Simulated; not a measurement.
# Te2Pt monolayer (2H) under uniaxial strain along a, the zigzag direction, with the width clamped

Wanted: the shifts of the zone-centre modes of Te2Pt monolayer (2H) with strain.

Main program and level: unnamed code; DFT PBE, scalar-relativistic, plane waves, PAW; PAW set soft_1.

## (1) The starting structure

The cell holds 3 atoms: 1 Pt and 2 Te. Cell: a = 3.880 Å, b = 3.880 Å, c = 31.000 Å, α = 90.0°, β = 90.0°, γ = 120.0°. Vacuum lies along c. The height across the vacuum is the one that the program set for its solve, not the one typed.

## (2) A rough relaxation first

A rough relaxation comes first, because large forces or stress need no tight tolerances yet. The program lengthens the typed cell of 20.0 Å along the normal to 31.0 Å, as its cut-off of the electrostatics needs, and moves no atom.

input.yaml reads:

```yaml
crystal:
  lattice:
    - [3.88, 0.0, 0.0]
    - [-1.94, 3.36018, 0.0]
    - [0.0, 0.0, 20.0]
  atoms:
    - { symbol: Pt, position: [0.333333, 0.666667, 0.5] }
    - { symbol: Te, position: [0.666667, 0.333333, 0.59] }
    - { symbol: Te, position: [0.666667, 0.333333, 0.41] }
  periodic: [true, true, false]
kpoints:
  mp_grid: { grid: [6, 6, 1] }
hamiltonian:
  xc: pbe
  pseudopotentials: { kind: paw, paw: { folder: soft_1 } }
scf:
  occupations: { method: gaussian, width: 0.1 }
output:
  forces: true
  stress: true
  eigenvalues: true
relax:
  adjacent_minimum: "off"
  f_tol: 0.05
  max_steps: 80
  cell: { stress_2d_tol: 0.02 }
```

Run with:

```sh
dft run input.yaml --threads 4 --pin off --max-ram 16384MiB --backend cpu --events-out ev --progress --plain --runs-dir out
```

Numbers of over 12 decimals in the logs are rounded to 6 here.

The program printed:

```text
[...]
F+E_penalty+E_count = -26485.01316735 eV   max|allowed force component| = 1.180e-5 eV/Å   (the final SCF, on the basis selected at the relaxed cell)
  cell:  # Å, volume = 401.6891 Å³
    - [3.868110, 0, 0]
    - [-1.934055, 3.349882, 0]
    - [0, 0, 31.0]
  atoms:
    - { symbol: Pt, position: [0.333333, 0.666667, 0.322581] }
    - { symbol: Te, position: [0.666667, 0.333333, 0.373364] }
    - { symbol: Te, position: [0.666667, 0.333333, 0.271797] }
[key lines of the parts left out:]
SCF converged after 6 iterations
Free energy (F): -26485.013167 eV
Fermi energy:    -4.185262 eV
P = ½ c Tr σ = 0.0039 N/m
```

It took 19 s on 4 threads of Arm Neoverse V1, shared host; peak memory 0.69 GiB; 73 s of CPU time.

The steps of the relaxation:

```
step  energy less that of the first step (eV)  largest force component (eV/Å)  volume (Å³)
   1                                   0.0000                          1.7383       404.16
   2                                  -0.4524                          0.2312       398.33
   3                                  -0.4570                          0.1089       399.92
   4                                  -0.4581                          0.0007       400.63
   5                                  -0.4582                          0.0019       401.25
   6                                  -0.4582                          0.0001       401.69
  7*                                  -0.4580                          0.0000       401.69
```

Relaxation steps marked * repeat the geometry before them on a plane-wave basis chosen anew for their cell, so energy and pressure can jump there.

Forces are held to the 12 operations that the run works with; a distortion that breaks them can't arise in this run.

| cell as run | before | after | change |
| --- | --- | --- | --- |
| a (Å) | 3.880 | 3.868 | -0.3 % |
| b (Å) | 3.880 | 3.868 | -0.3 % |

The atoms that moved most (Å, along periodic axes as changes of fractional coordinates times the final cell, across vacuum about the mean position):

| atom | dx | dy | dz | length |
| --- | --- | --- | --- | --- |
| Te2 | 0.000 | 0.000 | -0.226 | 0.226 |
| Te3 | 0.000 | 0.000 | 0.226 | 0.226 |

The relaxed structure:

```
Pt Te
1.0
     3.86811    0.00000    0.00000
    -1.93406    3.34988    0.00000
     0.00000    0.00000   31.00000
Pt Te
1 2
Direct
  0.33333 0.66667 0.32258
  0.66667 0.33333 0.37336
  0.66667 0.33333 0.27180
```

Numbers from this step:

| Item | Value |
| --- | --- |
| gap on the k-mesh | 0 eV |
| area per atom | 4.319 Å² |

The relaxation ends with a largest force component of 1.2e-5 eV/Å.

## (3) Bringing the structure to rest

The cell and atoms are relaxed, since residual forces and stress would shift the frequencies.

input.yaml reads:

```yaml
crystal:
  lattice:
    - [3.8681101695, 0.0, 0.0]
    - [-1.9340550848, 3.3498816714, 0.0]
    - [0.0, 0.0, 31.0]
  atoms:
    - { symbol: Pt, position: [0.3333333333, 0.6666666667, 0.3225806452] }
    - { symbol: Te, position: [0.6666666667, 0.3333333333, 0.3733643504] }
    - { symbol: Te, position: [0.6666666667, 0.3333333333, 0.2717969399] }
  periodic: [true, true, false]
kpoints:
  mp_grid: { grid: [12, 12, 1] }
hamiltonian:
  xc: pbe
  pseudopotentials: { kind: paw, paw: { folder: soft_1 } }
scf:
  occupations: { method: gaussian, width: 0.1 }
output:
  forces: true
  stress: true
  eigenvalues: true
  write_density: true
  write_potential: true
  elf: true
  volumetric_format: npy
relax:
  adjacent_minimum: "off"
  f_tol: 0.005
  max_steps: 80
  cell: { stress_2d_tol: 0.02 }
```

The program printed:

```text
[...]
Crystal: 3 atoms, lattice volume = 401.689 Å³
Basis set: ecut = 420 eV, 7903 PW (Γ), exchange–correlation on 54×54×432 points (8 copies of the dense FFT grid, shifted against one another)
Bands: 30, of which v1, the nominal top of the filled ones, is band 25 counted from 1 (24 counted from 0)
Symmetry: 12 space group operations
[...]
k-points: 19 of 144 (time reversal used)
[...]
SCF iter  10: F=-26485.006538 eV  HF=-26485.006538 eV  |F-HF|=1.95e-9  |Δ(HF+E_count)|=   9.12e-9  Δρ=1.87e-7  dr2=3.69e-10  ethr=9.55e-12  ⟨swp⟩=10.2  Hψ=4501  notcnv=0
SCF 1 converged in 10 iterations: F = -26485.006538 eV  dr2 = 3.69e-10
[...]
relax step   1: F+E_penalty+E_count = -26485.00653824 eV  Δ(F+E_penalty+E_count) = +0.000e0 eV  max|allowed force component| = 1.149e-1 eV/Å  Δτ_max = 0.0000 Å  P = +0.288 N/m  Ω = 401.689 Å³  fix = [c, alpha, beta]  reactions: c +0.000 N/m  (10 SCF iters, dr2 threshold 1.00e-7 eV, accepted)
Crystal: 3 atoms, lattice volume = 407.036 Å³
Basis set: ecut = 420 eV, 8011 PW (Γ), exchange–correlation on 54×54×432 points (8 copies of the dense FFT grid, shifted against one another)
[...]
SCF iter   6: F=-26485.006263 eV  HF=-26485.006262 eV  |F-HF|=3.17e-7  |Δ(HF+E_count)|=   4.20e-6  Δρ=3.83e-6  dr2=1.13e-7  ethr=6.00e-10  ⟨swp⟩=23.4  Hψ=6378  notcnv=0
SCF 2 converged in 6 iterations: F = -26485.006263 eV  dr2 = 1.13e-7
relax step   2: F+E_penalty+E_count = -26485.00626262 eV  Δ(F+E_penalty+E_count) = +2.756e-4 eV  max|allowed force component| = 2.482e-1 eV/Å  Δτ_max = 0.0440 Å  P = +0.720 N/m  Ω = 407.036 Å³  energy of the carried Pulay correction = -2.621e-4 eV  fix = [c, alpha, beta]  (6 SCF iters, dr2 threshold 3.00e-7 eV, rejected (line search))
Crystal: 3 atoms, lattice volume = 405.890 Å³
Basis set: ecut = 420 eV, 7999 PW (Γ), exchange–correlation on 54×54×432 points (8 copies of the dense FFT grid, shifted against one another)
[...]
SCF iter  10: F=-26485.010986 eV  HF=-26485.010986 eV  |F-HF|=5.82e-11  |Δ(HF+E_count)|=  7.28e-12  Δρ=1.42e-8  dr2=1.66e-12  ethr=1.00e-12  ⟨swp⟩=13.1  Hψ=4005  notcnv=0
SCF 3 converged in 10 iterations: F = -26485.010986 eV  dr2 = 1.66e-12
relax step   3: F+E_penalty+E_count = -26485.01098592 eV  Δ(F+E_penalty+E_count) = -4.448e-3 eV  max|allowed force component| = 6.673e-3 eV/Å  Δτ_max = 0.0210 Å  P = +0.258 N/m  Ω = 405.890 Å³  energy of the carried Pulay correction = -2.062e-4 eV  fix = [c, alpha, beta]  reactions: c +0.000 N/m  (10 SCF iters, accepted)
[...]
relax step   4: F+E_penalty+E_count = -26485.01156702 eV  Δ(F+E_penalty+E_count) = -5.811e-4 eV  max|allowed force component| = 2.134e-2 eV/Å  Δτ_max = 0.0072 Å  P = +0.091 N/m  Ω = 408.485 Å³  energy of the carried Pulay correction = -3.325e-4 eV  fix = [c, alpha, beta]  reactions: c +0.000 N/m  (5 SCF iters, dr2 threshold 9.63e-8 eV, accepted)
[...]
relax step   5: F+E_penalty+E_count = -26485.01160582 eV  Δ(F+E_penalty+E_count) = -3.880e-5 eV  max|allowed force component| = 5.387e-4 eV/Å  Δτ_max = 0.0007 Å  P = +0.003 N/m  Ω = 408.995 Å³  energy of the carried Pulay correction = -3.573e-4 eV  fix = [c, alpha, beta]  reactions: c +0.000 N/m  (5 SCF iters, dr2 threshold 2.85e-8 eV, accepted)
[...]
SCF iter   8: F=-26485.011951 eV  HF=-26485.011951 eV  |F-HF|=4.95e-10  |Δ(HF+E_count)|=  9.53e-10  Δρ=7.77e-9  dr2=8.49e-13  ethr=1.00e-12  ⟨swp⟩=14.4  Hψ=3926  notcnv=0
SCF 6 converged in 8 iterations: F = -26485.011951 eV  dr2 = 8.49e-13
relax step   6: F+E_penalty+E_count = -26485.01195110 eV  Δ(F+E_penalty+E_count) = -3.453e-4 eV  max|allowed force component| = 6.978e-4 eV/Å  Δτ_max = 0.0000 Å  P = +0.001 N/m  Ω = 408.995 Å³  fix = [c, alpha, beta]  reactions: c +0.000 N/m  stress off target by 1.22e-3 N/m on what of the cell is left free  SCF on the basis re-selected at this cell (its energy is not comparable with the rows above)  (8 SCF iters)
basis re-selected at this cell: Δ(F+E_penalty+E_count) = -3.453e-4 eV, ΔP = -0.002 N/m vs the last step (what re-selecting the basis moved, of the pressure what is left beyond the Pulay correction that the steps carried, after the strain that the cell walked since its last selection, with what the two solves' SCF thresholds leave and, on support functions, any second-order correction that the steps lacked; it is no m [...]
SCF converged after 8 iterations
Free energy (F): -26485.011951 eV
[...]
Internal energy: -26484.998806 eV  (E = F + TS)
E sigma→0 (E₀):  -26485.005379 eV
Entropy (-TS):   -0.013145 eV (-4.382 meV/atom)
Fermi energy:    -4.071858 eV
[...]
--- Forces (eV/Å), atoms counted from 1 ---
  atom   1  Pt     0.00000000    -0.00000000    -0.00000000
  atom   2  Te     0.00000000    -0.00000000    -0.00069778
  atom   3  Te     0.00000000    -0.00000000     0.00069778
  max |Σ_I F_I| component: 9.25e-17 eV/Å
--- 2D stress c σ (N/m, compression-positive) ---
        0.001221       0.000000       0.000000
        0.000000       0.001221       0.000000
        0.000000       0.000000       0.000000
  P = ½ c Tr σ = 0.0012 N/m
--- Band table (eV; the first three rows and the last of 19) ---
  k-point 0: bands = [... 21 lower, -6.7784, -5.3370, -3.2449, -3.2449, -3.2094, -3.2094, -1.5859 (-1.5859°), -0.4843, ... 1 higher]
  k-point 1: bands = [... 21 lower, -6.8353, -5.2537, -3.7371, -3.5570, -3.4386, -3.1759, -1.1386 (-1.1386°), -0.3732, ... 1 higher]
  k-point 2: bands = [... 21 lower, -7.0140, -5.1869, -4.5270, -4.1001, -3.9170, -3.0916, -0.6058 (-0.6060°), -0.1291, ... 1 higher]
  k-point 18: bands = [... 21 lower, -7.4436, -7.3585, -7.2830, -5.3698, -4.1205, -2.7054, -0.8102, -0.2772, ... 1 higher]
  ° read free of the cell's end (the report's vacuum.weakly_bound_levels)
--- Relaxed structure (5 steps of the walk, 4 accepted, 1 SCFs on fresh bases) ---
[...]
cell:  # Å, volume = 408.9952 Å³
    - [3.903130, 2.912882602312664e-11, 0.0]
    - [-1.951565, 3.380209, 0.0]
    - [0.0, 0.0, 31.0]
  atoms:
    - { symbol: Pt, position: [0.333333, 0.666667, 0.322581] }
    - { symbol: Te, position: [0.666667, 0.333333, 0.372476] }
    - { symbol: Te, position: [0.666667, 0.333333, 0.272685] }
```

It took 51 s on 4 threads; peak memory 0.77 GiB; 3.3 min of CPU time.

Step by step:

| step | energy less that of the first step (eV) | largest force component (eV/Å) | volume (Å³) |
| --- | --- | --- | --- |
| 1 | 0.0000 | 0.1149 | 401.69 |
| 2 | 0.0003 | 0.2482 | 407.04 |
| 3 | -0.0044 | 0.0067 | 405.89 |
| 4 | -0.0050 | 0.0213 | 408.49 |
| 5 | -0.0051 | 0.0005 | 409.00 |
| 6* | -0.0054 | 0.0007 | 409.00 |

Relaxation steps marked * repeat the geometry before them on a plane-wave basis chosen anew for their cell, so energy and pressure can jump there. Relaxation step 2 was tried and not accepted.

The run keeps the 12 symmetry operations that it works with, so distortions that break them were not tested.

| cell as run | before | after | change |
| --- | --- | --- | --- |
| a (Å) | 3.868 | 3.903 | +0.9 % |
| b (Å) | 3.868 | 3.903 | +0.9 % |

The atoms that moved most (Å, along periodic axes as changes of fractional coordinates times the final cell, across vacuum about the mean position):

```csv
atom,dx,dy,dz,length
Te3,0.000,0.000,0.028,0.028
Te2,0.000,0.000,-0.028,0.028
```

Final coordinates:

```
Pt Te
1.0
     3.90313    0.00000    0.00000
    -1.95156    3.38021    0.00000
     0.00000    0.00000   31.00000
Pt Te
1 2
Direct
  0.33333 0.66667 0.32258
  0.66667 0.33333 0.37248
  0.66667 0.33333 0.27268
```

This step gave:

- area per atom: 4.398 Å²

Valence density in the ac plane at fractional y = 0.333, with atoms of Te within 0.2 Å of it. It is the smooth field of the valence electrons, not physical close to the nuclei.

Ten steps, logarithmic in the rise over the least value, from '_' (0 e/Å³) to '@' (10 e/Å³), each cell a mean:
```
____________________________
____________________________
____________________________
____________________________
____________________________
____________________________
____________________________
____________________________
____________________________
____________________________
____________________________
____________________________
____________________________
__________________....______
....__....::--**##%%%%**==::
::::::::::----++##%%%%**==--
::------::::----==++====--::
::......::--==##@@@@@@##++--
____________..::::::::::....
____________________________
____________________________
____________________________
____________________________
____________________________
```
Columns run along a (3.9 Å), rows up along c (31.0 Å). Atoms in or near the plane, at fractional coordinates: Te at (0.67, 0.37), Te at (0.67, 0.27).

ELF in the ac plane at fractional y = 0.333, with atoms of Te within 0.2 Å of it. It is the smooth field of the valence electrons, not physical close to the nuclei.

Values, 24 rows by 14 columns, each cell a mean:
```
0.00 0.00 0.00 0.00 0.00 0.00 0.00 0.00 0.00 0.00 0.00 0.00 0.00 0.00
0.00 0.00 0.00 0.00 0.00 0.00 0.00 0.00 0.00 0.00 0.00 0.00 0.00 0.00
0.00 0.00 0.00 0.00 0.00 0.00 0.00 0.00 0.00 0.00 0.00 0.00 0.00 0.00
0.00 0.00 0.00 0.00 0.00 0.00 0.00 0.00 0.00 0.00 0.00 0.00 0.00 0.00
0.00 0.00 0.00 0.00 0.00 0.00 0.00 0.00 0.00 0.00 0.00 0.00 0.00 0.00
0.00 0.00 0.00 0.00 0.00 0.00 0.00 0.00 0.00 0.00 0.00 0.00 0.00 0.00
0.00 0.00 0.00 0.00 0.00 0.00 0.00 0.00 0.00 0.00 0.00 0.00 0.00 0.00
0.00 0.00 0.00 0.00 0.00 0.00 0.00 0.00 0.00 0.00 0.00 0.00 0.00 0.00
0.00 0.00 0.00 0.00 0.00 0.00 0.00 0.00 0.00 0.00 0.00 0.00 0.00 0.00
0.00 0.00 0.00 0.00 0.00 0.00 0.00 0.00 0.00 0.00 0.00 0.00 0.00 0.00
0.00 0.00 0.00 0.00 0.00 0.00 0.00 0.00 0.00 0.00 0.00 0.00 0.00 0.00
0.00 0.00 0.00 0.00 0.00 0.00 0.00 0.00 0.00 0.00 0.00 0.00 0.00 0.00
0.01 0.00 0.00 0.00 0.01 0.02 0.03 0.04 0.05 0.06 0.06 0.05 0.03 0.02
0.15 0.05 0.02 0.03 0.10 0.27 0.41 0.53 0.59 0.61 0.60 0.56 0.46 0.33
0.48 0.23 0.10 0.16 0.39 0.60 0.61 0.50 0.39 0.34 0.36 0.46 0.58 0.62
0.40 0.31 0.27 0.29 0.37 0.45 0.44 0.35 0.26 0.22 0.24 0.31 0.42 0.46
0.32 0.31 0.31 0.31 0.32 0.35 0.37 0.36 0.34 0.32 0.33 0.35 0.37 0.36
0.51 0.30 0.17 0.23 0.43 0.57 0.52 0.34 0.18 0.12 0.14 0.28 0.46 0.56
0.28 0.10 0.04 0.06 0.21 0.45 0.61 0.69 0.70 0.71 0.71 0.70 0.65 0.53
0.03 0.01 0.01 0.01 0.02 0.05 0.09 0.15 0.18 0.19 0.19 0.16 0.11 0.07
0.00 0.00 0.00 0.00 0.00 0.00 0.00 0.00 0.00 0.01 0.00 0.00 0.00 0.00
0.00 0.00 0.00 0.00 0.00 0.00 0.00 0.00 0.00 0.00 0.00 0.00 0.00 0.00
0.00 0.00 0.00 0.00 0.00 0.00 0.00 0.00 0.00 0.00 0.00 0.00 0.00 0.00
0.00 0.00 0.00 0.00 0.00 0.00 0.00 0.00 0.00 0.00 0.00 0.00 0.00 0.00
```
Columns run along a (3.9 Å), rows up along c (31.0 Å). Atoms in or near the plane, at fractional coordinates: Te at (0.67, 0.37), Te at (0.67, 0.27).

Electrostatic potential energy in the ac plane at fractional y = 0.333, with atoms of Te within 0.2 Å of it. With pseudopotentials it is smooth inside the atoms' cores, unlike the true potential.

Values in eV, 24 rows by 14 columns, each cell a mean:
```
  0   0   0   0   0   0   0   0   0   0   0   0   0   0
  0   0   0   0   0   0   0   0   0   0   0   0   0   0
  0   0   0   0   0   0   0   0   0   0   0   0   0   0
  0   0   0   0   0   0   0   0   0   0   0   0   0   0
  0   0   0   0   0   0   0   0   0   0   0   0   0   0
  0   0   0   0   0   0   0   0   0   0   0   0   0   0
  0   0   0   0   0   0   0   0   0   0   0   0   0   0
  0   0   0   0   0   0   0   0   0   0   0   0   0   0
  0   0   0   0   0   0   0   0   0   0   0   0   0   0
  0   0   0   0   0   0   0   0   0   0   0   0   0   0
  0   0   0   0   0   0   0   0   0   0   0   0   0   0
  0   0   0   0   0   0   0   0   0   0   0   0   0   0
  0   0   0   0   0   0   0   0   0   0   0   0   0   0
  0   0   0   0   0  -1  -1  -1  -1  -2  -2  -1  -1  -1
 -4  -2  -1  -1  -3  -7 -15 -21 -18 -15 -16 -21 -18 -10
 -5  -4  -4  -4  -5  -8 -15 -21 -18 -16 -16 -21 -18 -10
 -5  -6  -6  -6  -5  -5  -8 -13 -15 -17 -16 -14  -9  -6
 -5  -2  -2  -2  -4 -10 -22 -27 -17  -9 -12 -25 -26 -15
 -1  -1   0  -1  -1  -2  -3  -5  -7  -8  -8  -6  -3  -2
  0   0   0   0   0   0   0   0   0   0   0   0   0   0
  0   0   0   0   0   0   0   0   0   0   0   0   0   0
  0   0   0   0   0   0   0   0   0   0   0   0   0   0
  0   0   0   0   0   0   0   0   0   0   0   0   0   0
  0   0   0   0   0   0   0   0   0   0   0   0   0   0
```
Columns run along a (3.9 Å; values clipped at the 3rd and 97th percentile), rows up along c (31.0 Å). Atoms in or near the plane, at fractional coordinates: Te at (0.67, 0.37), Te at (0.67, 0.27).

(Continued in part 2 of 3.)

[Logs are printed without paths, hosts, clocks, repeated set-up lines and the standing remarks that a program may print on its own settings, such as how far it seeks lower states.]

[Hosts, paths, dates, database ids (printed as entryN), source tags and the programs' standing remarks are cut or masked in the printed files.]
